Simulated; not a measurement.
# Simulated STM of Fe(100)-c(2x2)-As, top site

Aim: Tersoff-Hamann images and vacuum spectra of Fe(100)-c(2x2)-As, top site.

Calculated with an electronic-structure code; plane-wave DFT, LDA, built-in PAW, in the first sound run; inputs show where later runs differ.

### Step 1. The structure

The cell holds 11 atoms: 10 Fe and 1 As. Cell: a = 4.059 Å, b = 4.059 Å, c = 25.300 Å, α = 90.0°, β = 90.0°, γ = 90.0°. Vacuum lies along c.

Structure file:

```cif
data_structure
_symmetry_space_group_name_H-M 'P 1'
_symmetry_Int_Tables_number 1
_cell_length_a 4.0588
_cell_length_b 4.0588
_cell_length_c 25.2997
_cell_angle_alpha 90.000
_cell_angle_beta 90.000
_cell_angle_gamma 90.000
_cell_volume 416.78
loop_
_atom_site_label
_atom_site_type_symbol
_atom_site_fract_x
_atom_site_fract_y
_atom_site_fract_z
_atom_site_occupancy
Fe1 Fe 0.00000 0.00000 0.33597 1
Fe2 Fe 0.50000 0.50000 0.33597 1
Fe3 Fe 0.00000 0.50000 0.39269 1
Fe4 Fe 0.50000 0.00000 0.39269 1
Fe5 Fe 0.00000 0.00000 0.44941 1
Fe6 Fe 0.50000 0.50000 0.44941 1
Fe7 Fe 0.00000 0.50000 0.50613 1
Fe8 Fe 0.50000 0.00000 0.50613 1
Fe9 Fe 0.00000 0.00000 0.56285 1
Fe10 Fe 0.50000 0.50000 0.56285 1
As11 As 0.00000 0.00000 0.66403 1
```

### Step 2. Relaxation

The structure is relaxed first, because levels and dipoles at a surface follow the positions of the outer atoms.

input.yaml

```yaml
crystal:
  lattice:
    - [4.058792924, 0.0, 0.0]
    - [0.0, 4.058792924, 0.0]
    - [0.0, 0.0, 25.2997077958]
  atoms:
    - { symbol: Fe, position: [0.0, 0.0, 0.3359722598], spin: 2.5 }
    - { symbol: Fe, position: [0.5, 0.5, 0.3359722598], spin: 2.5 }
    - { symbol: Fe, position: [0.0, 0.5, 0.3926922825], spin: 2.5 }
    - { symbol: Fe, position: [0.5, 0.0, 0.3926922825], spin: 2.5 }
    - { symbol: Fe, position: [0.0, 0.0, 0.4494123051], spin: 2.5 }
    - { symbol: Fe, position: [0.5, 0.5, 0.4494123051], spin: 2.5 }
    - { symbol: Fe, position: [0.0, 0.5, 0.5061323278], spin: 2.5 }
    - { symbol: Fe, position: [0.5, 0.0, 0.5061323278], spin: 2.5 }
    - { symbol: Fe, position: [0.0, 0.0, 0.5628523505], spin: 2.5 }
    - { symbol: Fe, position: [0.5, 0.5, 0.5628523505], spin: 2.5 }
    - { symbol: As, position: [0.0, 0.0, 0.6640277402] }
magnetization:
  spin_polarized: true
kpoints:
  mp_grid: { grid: [7, 7, 1] }
hamiltonian:
  xc: lda
scf:
  occupations: { method: fermi_dirac, width: 0.1 }
  convergence: { dr2_threshold: 1.0e-08 }
efield:
  axis: 3
  dipole_correction: true
  ramp_position: 0.97
  ramp_width: 0.06
relax:
  f_tol: 0.015
  max_steps: 90
  constraints: [{ sites: [0, 1, 2, 3] }]
output:
  write_potential: true
  write_density: true
  volumetric_format: npy
```

The run is started by

```console
$ dft run input.yaml --threads 4 --pin off --max-ram 6144MiB --backend cpu --events-out ev --progress --plain --runs-dir out
```

Numbers of over 12 decimals in the logs are rounded to 6 here.

What it wrote:

```text
Engine: dft, aarch64-unknown-linux-gnu
Pseudopotentials: kind: paw
Pseudopotential: Fe, paw, valence charge 16, recommended cutoff 420 eV (normal), Fe.paw
Pseudopotential: As, paw, valence charge 15, recommended cutoff 420 eV (normal), As.paw
Functional definition: SPW92
  exchange = slater_x
  correlation = pw_c
Crystal: 11 atoms, lattice volume = 416.782 Å³
Basis set: ecut = 420 eV, 8141 PW (Γ)
Bands: 120, of which v1, the nominal top of the filled ones, is band 88 counted from 1 (87 counted from 0)
Symmetry: 8 space group operations
k-points: 10 of 49
Non-local potential: Fe, projectors of the file, l = 0: 3, l = 1: 2, l = 2: 3, l = 3: 1
Non-local potential: As, projectors of the file, l = 0: 2, l = 1: 2, l = 2: 3, l = 3: 1
PAW form: soft (Blöchl's): semilocal exchange-correlation on the pseudo side does not see the compensation charge
PAW frozen core: Fe, regenerated for the run's functional, and the local potential with it (the file was generated under x = pbe(κ = 0.804, μ = 0.219515), c = pbe(β = 0.066725))
PAW frozen core: As, regenerated for the run's functional, and the local potential with it (the file was generated under x = pbe(κ = 0.804, μ = 0.219515), c = pbe(β = 0.066725))
PAW one-centre angular grid: Fe, 590 points (default); XC on 64 Gauss nodes
PAW one-centre angular grid: As, 590 points (default); XC on 64 Gauss nodes
Initial density: superposition of atomic densities (neutral atoms: chi_scale 0, normalization atom)
Starting moments: Σ|m| = 25 μB on 10 of 11 sites
Initial wavefunctions: pseudopotential atomic-orbital guess
Functional: x = slater, c = lda
SCF iter   1: F=—  HF=-48963.668190 eV  |F-HF|=—  |Δ(HF+E_count)|=         —  Δρ=3.77e-2 (↑1.96e-2 ↓3.77e-2)  dr2=8.26e1  dr2_m=1.35e0  M=23.990 μB ∫|m|=24.677 μB  β_m=1.00  ethr=3.10e-3  p=0.000 e·Å  D=2.57e-7 V/Å  ΔV_dip=-0.00 eV  dr2_dipole=1.34e1  V_vac-E_F(+/−)=7.29/7.29 eV  ⟨swp⟩=10.0  Hψ=12423  notcnv=0  defer=98
Mixer restart at iter 1: flushing history
efield: sawtooth ramp at fractional position 0.9700 (set: `efield.ramp_position`, or a place that a band, a saddle search or an elastic batch's reference lends), width 0.0600; the density the first Hamiltonian is built on has a dipole p = 0.000 e·Å; the dipole correction subtracts the counter field D = 2.57e-7 V/Å, which shifts the + side's vacuum level by -0.00 eV against the − side's; the planar-averaged density in the ramp window peaks in size at 4.5e-6 e/Å³
preconditioner: auto → LDOS  [metal: Δε(μ)=0.011 eV  Ē_g=6.263 eV  σ=0.100 eV  W_gap=0.03  n_scr=106 (ndim 8)  ℏωp=16.8 eV  f_vac=0.565  D(μ)=14.91/eV (n_scr^D=132)]
spin=Collinear: LDOS preconditioning applied to the charge; magnetization (m = ρ↑ − ρ↓) channel mixes plain (no charge-response kernel on spin).
SCF iter   2: F=—  HF=-48958.481713 eV  |F-HF|=—  |Δ(HF+E_count)|=    5.19e0  Δρ=1.71e-2 (↑1.71e-2 ↓9.10e-3)  dr2=1.64e1  dr2_m=2.56e-1  M=24.184 μB ∫|m|=25.613 μB  β_m=0.34  ethr=3.10e-3  p=-0.042 e·Å  D=-1.80e-2 V/Å  ΔV_dip=0.46 eV  dr2_dipole=2.50e0  V_vac-E_F(+/−)=6.42/5.96 eV  ⟨swp⟩=3.1  Hψ=4424  notcnv=1  defer=183
density mixer auto → msr1: a metal under ldos (density of states about μ 2.71 of a free-electron gas's, 106 screened modes)
SCF iter   3: F=—  HF=-48961.855857 eV  |F-HF|=—  |Δ(HF+E_count)|=    3.37e0  Δρ=6.17e-3 (↑6.17e-3 ↓4.61e-3)  dr2=4.31e-1  dr2_m=6.20e-2  M=24.199 μB ∫|m|=25.772 μB  β_m=0.39  ethr=3.10e-3  p=-0.064 e·Å  D=-2.76e-2 V/Å  ΔV_dip=0.70 eV  dr2_dipole=5.70e-3  V_vac-E_F(+/−)=5.71/5.01 eV  ⟨swp⟩=2.5  Hψ=3546  notcnv=0  defer=186
SCF iter   4: F=—  HF=-48963.426976 eV  |F-HF|=—  |Δ(HF+E_count)|=    1.57e0  Δρ=4.34e-3 (↑4.14e-3 ↓4.34e-3)  dr2=6.07e-1  dr2_m=4.56e-2  M=24.372 μB ∫|m|=25.946 μB  β_m=0.39  ethr=2.46e-4  p=-0.071 e·Å  D=-3.09e-2 V/Å  ΔV_dip=0.78 eV  dr2_dipole=3.09e-1  V_vac-E_F(+/−)=5.45/4.66 eV  ⟨swp⟩=2.5  Hψ=3954  notcnv=0  defer=178
SCF iter   5: F=—  HF=-48964.259853 eV  |F-HF|=—  |Δ(HF+E_count)|=   8.33e-1  Δρ=3.79e-3 (↑3.64e-3 ↓3.79e-3)  dr2=1.46e-1  dr2_m=4.80e-2  M=24.563 μB ∫|m|=26.112 μB  β_m=0.69  ethr=2.46e-4  p=-0.081 e·Å  D=-3.53e-2 V/Å  ΔV_dip=0.89 eV  dr2_dipole=8.87e-2  V_vac-E_F(+/−)=5.38/4.49 eV  ⟨swp⟩=2.4  Hψ=3816  notcnv=0  defer=174
SCF iter   6: F=—  HF=-48964.374152 eV  |F-HF|=—  |Δ(HF+E_count)|=         —  Δρ=2.22e-3 (↑2.22e-3 ↓2.18e-3)  dr2=2.86e-2  dr2_m=8.67e-3  M=24.531 μB ∫|m|=26.220 μB  β_m=0.69  ethr=8.35e-5  p=-0.102 e·Å  D=-4.44e-2 V/Å  ΔV_dip=1.12 eV  dr2_dipole=5.71e-4  V_vac-E_F(+/−)=5.35/4.22 eV  ⟨swp⟩=2.2  Hψ=3987  notcnv=0  defer=174
SCF iter   7: F=—  HF=-48964.367493 eV  |F-HF|=—  |Δ(HF+E_count)|=   6.66e-3  Δρ=1.19e-3 (↑1.19e-3 ↓8.16e-4)  dr2=1.01e-2  dr2_m=2.12e-3  M=24.601 μB ∫|m|=26.321 μB  β_m=0.61  ethr=1.63e-5  p=-0.106 e·Å  D=-4.60e-2 V/Å  ΔV_dip=1.16 eV  dr2_dipole=1.71e-4  V_vac-E_F(+/−)=5.35/4.19 eV  ⟨swp⟩=2.5  Hψ=4662  notcnv=0  defer=172
SCF iter   8: F=—  HF=-48964.366884 eV  |F-HF|=—  |Δ(HF+E_count)|=   6.10e-4  Δρ=5.11e-4 (↑4.95e-4 ↓5.11e-4)  dr2=2.13e-3  dr2_m=5.60e-4  M=24.598 μB ∫|m|=26.323 μB  β_m=0.64  ethr=5.79e-6  p=-0.106 e·Å  D=-4.58e-2 V/Å  ΔV_dip=1.16 eV  dr2_dipole=1.44e-4  V_vac-E_F(+/−)=5.35/4.19 eV  ⟨swp⟩=3.2  Hψ=4612  notcnv=0  defer=172
SCF iter   9: F=—  HF=-48964.367712 eV  |F-HF|=—  |Δ(HF+E_count)|=   8.29e-4  Δρ=2.05e-4 (↑2.05e-4 ↓1.56e-4)  dr2=2.67e-4  dr2_m=7.80e-5  M=24.609 μB ∫|m|=26.341 μB  β_m=0.68  ethr=1.22e-6  p=-0.105 e·Å  D=-4.56e-2 V/Å  ΔV_dip=1.15 eV  dr2_dipole=1.40e-6  V_vac-E_F(+/−)=5.36/4.21 eV  ⟨swp⟩=2.1  Hψ=3438  notcnv=0  defer=173
SCF iter  10: F=—  HF=-48964.367783 eV  |F-HF|=—  |Δ(HF+E_count)|=   7.04e-5  Δρ=6.93e-5 (↑6.68e-5 ↓6.93e-5)  dr2=6.92e-5  dr2_m=1.28e-6  M=24.608 μB ∫|m|=26.343 μB  β_m=0.64  ethr=1.53e-7  p=-0.105 e·Å  D=-4.54e-2 V/Å  ΔV_dip=1.15 eV  dr2_dipole=4.06e-7  V_vac-E_F(+/−)=5.36/4.21 eV  ⟨swp⟩=2.2  Hψ=3537  notcnv=0  defer=173
SCF iter  11: F=—  HF=-48964.367793 eV  |F-HF|=—  |Δ(HF+E_count)|=   1.03e-5  Δρ=3.08e-5 (↑3.08e-5 ↓1.84e-5)  dr2=8.19e-6  dr2_m=1.19e-6  M=24.610 μB ∫|m|=26.347 μB  β_m=0.64  ethr=3.95e-8  p=-0.104 e·Å  D=-4.54e-2 V/Å  ΔV_dip=1.15 eV  dr2_dipole=8.70e-7  V_vac-E_F(+/−)=5.36/4.21 eV  ⟨swp⟩=2.4  Hψ=3568  notcnv=0  defer=173
SCF iter  12: F=—  HF=-48964.367794 eV  |F-HF|=—  |Δ(HF+E_count)|=   1.25e-6  Δρ=1.85e-5 (↑1.85e-5 ↓7.49e-6)  dr2=1.37e-6  dr2_m=4.42e-7  M=24.610 μB ∫|m|=26.347 μB  β_m=0.61  ethr=4.68e-9  p=-0.104 e·Å  D=-4.53e-2 V/Å  ΔV_dip=1.15 eV  dr2_dipole=2.84e-8  V_vac-E_F(+/−)=5.36/4.22 eV  ⟨swp⟩=3.0  Hψ=4176  notcnv=0  defer=173
[...]
density mixer auto → msr1: a metal under ldos (density of states about μ 2.61 of a free-electron gas's, 106 screened modes)
SCF iter   3: F=—  HF=-48966.247332 eV  |F-HF|=—  |Δ(HF+E_count)|=   1.34e-5  Δρ=8.50e-5 (↑8.50e-5 ↓5.57e-5)  dr2=4.75e-5  dr2_m=7.24e-6  M=21.872 μB ∫|m|=22.777 μB  β_m=0.62  ethr=8.94e-8  p=-0.079 e·Å  D=-3.42e-2 V/Å  ΔV_dip=0.86 eV  dr2_dipole=6.93e-6  V_vac-E_F(+/−)=5.08/4.22 eV  ⟨swp⟩=1.4  Hψ=2412  notcnv=0  defer=171
SCF iter   4: F=—  HF=-48966.247348 eV  |F-HF|=—  |Δ(HF+E_count)|=   1.58e-5  Δρ=1.86e-5 (↑1.86e-5 ↓1.81e-5)  dr2=3.90e-6  dr2_m=9.38e-7  M=21.873 μB ∫|m|=22.778 μB  β_m=0.74  ethr=2.71e-8  p=-0.079 e·Å  D=-3.41e-2 V/Å  ΔV_dip=0.86 eV  dr2_dipole=4.46e-9  V_vac-E_F(+/−)=5.08/4.22 eV  ⟨swp⟩=2.0  Hψ=4100  notcnv=0  defer=171
SCF iter   5: F=—  HF=-48966.247352 eV  |F-HF|=—  |Δ(HF+E_count)|=   3.71e-6  Δρ=2.61e-5 (↑2.61e-5 ↓9.05e-6)  dr2=2.57e-6  dr2_m=5.90e-7  M=21.872 μB ∫|m|=22.777 μB  β_m=0.60  ethr=2.23e-9  p=-0.079 e·Å  D=-3.41e-2 V/Å  ΔV_dip=0.86 eV  dr2_dipole=5.77e-8  V_vac-E_F(+/−)=5.08/4.22 eV  ⟨swp⟩=2.8  Hψ=4343  notcnv=0  defer=171
SCF iter   6: F=—  HF=-48966.247351 eV  |F-HF|=—  |Δ(HF+E_count)|=   7.19e-7  Δρ=5.54e-6 (↑5.54e-6 ↓3.61e-6)  dr2=2.13e-7  dr2_m=3.04e-8  M=21.873 μB ∫|m|=22.777 μB  β_m=0.58  ethr=1.47e-9  p=-0.079 e·Å  D=-3.41e-2 V/Å  ΔV_dip=0.86 eV  dr2_dipole=2.16e-9  V_vac-E_F(+/−)=5.08/4.22 eV  ⟨swp⟩=2.6  Hψ=4128  notcnv=0  defer=171
SCF iter   7: F=—  HF=-48966.247351 eV  |F-HF|=—  |Δ(HF+E_count)|=   9.99e-8  Δρ=2.89e-6 (↑2.89e-6 ↓2.23e-6)  dr2=5.16e-8  dr2_m=2.22e-8  M=21.873 μB ∫|m|=22.777 μB  β_m=0.74  ethr=1.22e-10  p=-0.079 e·Å  D=-3.41e-2 V/Å  ΔV_dip=0.86 eV  dr2_dipole=1.60e-9  V_vac-E_F(+/−)=5.08/4.22 eV  ⟨swp⟩=3.0  Hψ=4288  notcnv=0  defer=171
SCF iter   8: F=—  HF=-48966.247351 eV  |F-HF|=—  |Δ(HF+E_count)|=   5.50e-8  Δρ=1.29e-6 (↑1.29e-6 ↓1.02e-6)  dr2=9.79e-9  dr2_m=2.51e-9  M=21.873 μB ∫|m|=22.777 μB  β_m=0.78  ethr=2.95e-11  p=-0.079 e·Å  D=-3.41e-2 V/Å  ΔV_dip=0.86 eV  dr2_dipole=2.66e-10  V_vac-E_F(+/−)=5.08/4.22 eV  ⟨swp⟩=2.6  Hψ=3660  notcnv=0  defer=171
SCF iter   9: F=—  HF=-48966.247351 eV  |F-HF|=—  |Δ(HF+E_count)|=   1.31e-8  Δρ=1.13e-6 (↑1.13e-6 ↓3.96e-7)  dr2=7.20e-9  dr2_m=1.24e-9  M=21.873 μB ∫|m|=22.777 μB  β_m=0.61  ethr=5.60e-12  p=-0.079 e·Å  D=-3.41e-2 V/Å  ΔV_dip=0.86 eV  dr2_dipole=2.44e-10  V_vac-E_F(+/−)=5.08/4.22 eV  ⟨swp⟩=2.4  Hψ=4236  notcnv=0  defer=171
SCF iter  10: F=—  HF=-48966.247351 eV  |F-HF|=—  |Δ(HF+E_count)|=   1.83e-9  Δρ=3.44e-7 (↑3.44e-7 ↓1.71e-7)  dr2=7.95e-10  dr2_m=1.60e-10  M=21.873 μB ∫|m|=22.777 μB  β_m=0.68  ethr=4.12e-12  p=-0.079 e·Å  D=-3.41e-2 V/Å  ΔV_dip=0.86 eV  dr2_dipole=1.22e-11  V_vac-E_F(+/−)=5.08/4.22 eV  ⟨swp⟩=2.6  Hψ=4020  notcnv=0  defer=171
SCF iter  11: F=-48966.247351 eV  HF=-48966.247351 eV  |F-HF|=1.43e-9  |Δ(HF+E_count)|=  3.57e-10  Δρ=4.34e-7 (↑1.77e-7 ↓4.34e-7)  dr2=1.49e-9  dr2_m=1.25e-10  M=21.873 μB ∫|m|=22.777 μB  ethr=1.00e-12  p=-0.079 e·Å  D=-3.41e-2 V/Å  ΔV_dip=0.86 eV  dr2_dipole=5.79e-11  V_vac-E_F(+/−)=5.08/4.22 eV  ⟨swp⟩=5.8  Hψ=13280  notcnv=0
SCF 8 converged in 11 iterations: F = -48966.247351 eV  dr2 = 1.49e-9
relax step   8: F+E_penalty+E_count = -48966.24735135 eV  Δ(F+E_penalty+E_count) = -2.123e-4 eV  max|allowed force component| = 7.411e-3 eV/Å  Δτ_max = 0.0090 Å  (11 SCF iters, accepted)
NSCF: frozen V_eff on 10 k-points
the band table was solved once a step of the walk had ended and its energy, with any forces and stress, was formed, with the checks that follow a solve (12346 applications of the Hamiltonian). They found nothing against the state; the energy, forces and stress were not computed again (output.eigenvalues in the input reference)
WARN: The output density's exchange-correlation potential varies sharply where the density is thin. Do not read a vacuum level from v_tot or v_xc, or from such a field of the output density. On a cell that repeats whose density bears no net charge and no dipole along the vacuum's axis use v_es (v_loc + v_h of the components); under efield.dipole_correction with no amplitude use v_es + v_field, which holds any externa [...]
SCF converged after 11 iterations
Magnetization: 21.8728 μB (98.4364 up, 76.5636 down)
Absolute magnetization: 22.7762 μB (∫|ρ↑−ρ↓|, with the PAW one-centre terms)
Spin contamination: 0.3976 ħ² per cell (⟨S²⟩ above its minimum at these occupations)
Per-site moments (μB) at R_I (Å): [(2.885638, 1.025266), (2.902249, 1.025266), (2.166119, 0.984337), (2.166119, 0.984337), (2.173895, 0.984337), (2.243891, 0.998391), (1.857771, 0.950102), (1.857771, 0.950102), (0.645711, 0.853316), (2.719852, 1.000277), (-0.057596, 0.853316)]
Free energy (F): -48966.247351 eV
Harris-Foulkes:  -48966.247351 eV  (|F-HF|=1.43e-9)
Internal energy: -48965.826406 eV  (E = F + TS)
E sigma→0 (E₀):  -48966.036878 eV
Entropy (-TS):   -0.420946 eV (-38.268 meV/atom)
Fermi energy:    2.405035 eV
Dipole field:    D = -0.034118 V/Å  (p = -0.078583 e·Å, saw-weighted, corrected)
Work function:   Φ+ = 5.0814 eV   Φ− = 4.2183 eV
Levels:          The Fermi level and band energies are counted from a zero that moves with the ramp; work functions are not
--- Per-component energies (eV) ---
  E_band       = -5022.850690
  E_kinetic    = 3607.571805
  E_local      = -368707.998002  (includes V_loc(G=0)·N_el)
  E_nonlocal   = 1573.001958
  E_hartree    = 181433.516849
  E_xc         = -1240.958691
  E_vxc        = -1583.264313  (∫ρ·V_xc dr)
  E_paw        = -14817.966950  (= ΣΔE_a)
  E_vpaw       = -2772.958682  (= ΣTr[D̂ρ^β])
  E_aug_tail   = 0.008296  (compensation charges beyond the density's cutoff)
  E_efield     = 0.001341  (sawtooth field / dipole correction)
  E_vefield    = -6.245693  (∫n·V_field dr)
  E_ewald      = 149180.906403
  E_core_change = 6.090587  (= ΣΔE_core)
  E_smearing   = -0.420946  (= −TS)
  E_closure    = 0.000000  (closes the sum)
  Σ components = -48966.247351   (vs F -48966.247351, Δ=0.00e0)
--- Forces (eV/Å), atoms counted from 1 ---
  atom   1  Fe    -0.00000000     0.00000000     1.00802045
  atom   2  Fe    -0.00000000     0.00000000     1.02120106
  atom   3  Fe     0.00000000     0.00000000    -1.01464310
  atom   4  Fe     0.00000000     0.00000000    -1.01464310
  atom   5  Fe     0.00000000     0.00000000    -0.00148705
  atom   6  Fe    -0.00000000     0.00000000    -0.00555671
  atom   7  Fe    -0.00000000     0.00000000     0.00714966
  atom   8  Fe     0.00000000     0.00000000     0.00714966
  atom   9  Fe     0.00000000     0.00000000     0.00006271
  atom  10  Fe     0.00000000     0.00000000    -0.00741071
  atom  11  As    -0.00000000     0.00000000     0.00026269
  max |Σ_I F_I| component: 1.06e-4 eV/Å
--- Band table (eV; the first three rows and the last of 20) ---
  k-point 0 ↑: bands = [... 84 lower, 1.2146, 1.2757, 1.3253, 1.3253, 1.3925, 1.4498, 1.5101, 1.5662, ... 28 higher]
  k-point 1 ↑: bands = [... 84 lower, 1.1018, 1.2416, 1.3334, 1.3865, 1.4145, 1.4470, 1.4827, 1.5869, ... 28 higher]
  k-point 2 ↑: bands = [... 84 lower, 1.2003, 1.2184, 1.3017, 1.3989, 1.4179, 1.4426, 1.4883, 1.5174, ... 28 higher]
  k-point 9 ↓: bands = [... 84 lower, 3.3622, 3.4979, 3.5459, 3.5577, 3.5885, 3.6400, 3.6560, 3.7944, ... 28 higher]
--- Relaxed structure (8 steps of the walk, 8 accepted, 0 SCFs on fresh bases) ---
  F+E_penalty+E_count = -48966.24735135 eV   max|allowed force component| = 7.411e-3 eV/Å
  atoms:
    - { symbol: Fe, position: [0.0, 0.0, 0.335972] }
    - { symbol: Fe, position: [0.5, 0.5, 0.335972] }
    - { symbol: Fe, position: [0.0, 0.5, 0.392692] }
    - { symbol: Fe, position: [0.5, 0.0, 0.392692] }
    - { symbol: Fe, position: [0, 0.0, 0.442310] }
    - { symbol: Fe, position: [0.5, 0.5, 0.444825] }
    - { symbol: Fe, position: [0, 0.5, 0.498089] }
    - { symbol: Fe, position: [0.5, 0.0, 0.498089] }
    - { symbol: Fe, position: [0, 0.0, 0.541146] }
    - { symbol: Fe, position: [0.5, 0.5, 0.550552] }
    - { symbol: As, position: [0, 0.0, 0.622911] }
```

It took 8.1 min on 4 threads of Arm Neoverse V1, shared host; peak memory 1.6 GiB; 31 min of CPU time.

Relaxation path:

```csv
step,energy less that of the first step (eV),largest force component (eV/Å)
1,0.0000,2.7776
2,-0.5387,2.8245
3,-1.0311,2.2927
4,-1.3808,1.2252
5,-1.6852,0.5040
6,-1.8651,0.1237
7,-1.8793,0.0364
8,-1.8796,0.0074
```

Forces are held to the 8 operations that the run works with; a distortion that breaks them can't arise in this run.

The atoms that moved most (Å):

| atom | dx | dy | dz | length |
| --- | --- | --- | --- | --- |
| As11 | 0.000 | 0.000 | -1.040 | 1.040 |
| Fe9 | 0.000 | 0.000 | -0.549 | 0.549 |
| Fe10 | 0.000 | 0.000 | -0.311 | 0.311 |
| Fe7 | 0.000 | 0.000 | -0.203 | 0.203 |
| Fe8 | 0.000 | 0.000 | -0.203 | 0.203 |
| Fe5 | 0.000 | 0.000 | -0.180 | 0.180 |
| Fe6 | 0.000 | 0.000 | -0.116 | 0.116 |

This step gave:

- energy at zero smearing: -48966.0369 eV
- total moment: 21.87 μB
- work function, upper face: 5.081 eV
- work function, lower face: 4.218 eV
- dipole along the normal: -0.07858 e·Å
- step between the vacuum levels: 0.8632 eV

Site moment by atom:

```
atom  site moment (μB)
 Fe1              2.89
 Fe2              2.90
 Fe3              2.17
 Fe4              2.17
 Fe5              2.17
 Fe6              2.24
 Fe7              1.86
 Fe8              1.86
 Fe9              0.65
Fe10              2.72
As11             -0.06
```

The relaxation took 8 steps and lowered the energy by 1.9 eV; the largest force on the free atoms ends at 0.0074 eV/Å.

The work function of the upper face is 5.08 eV.

(Continued in part 2 of 3.)

[Logs are printed without paths, hosts, clocks, repeated set-up lines and the standing remarks that a program may print on its own settings, such as how far it seeks lower states.]

[Hosts, paths, dates, database ids (printed as entryN), source tags and the programs' standing remarks are cut or masked in the printed files.]
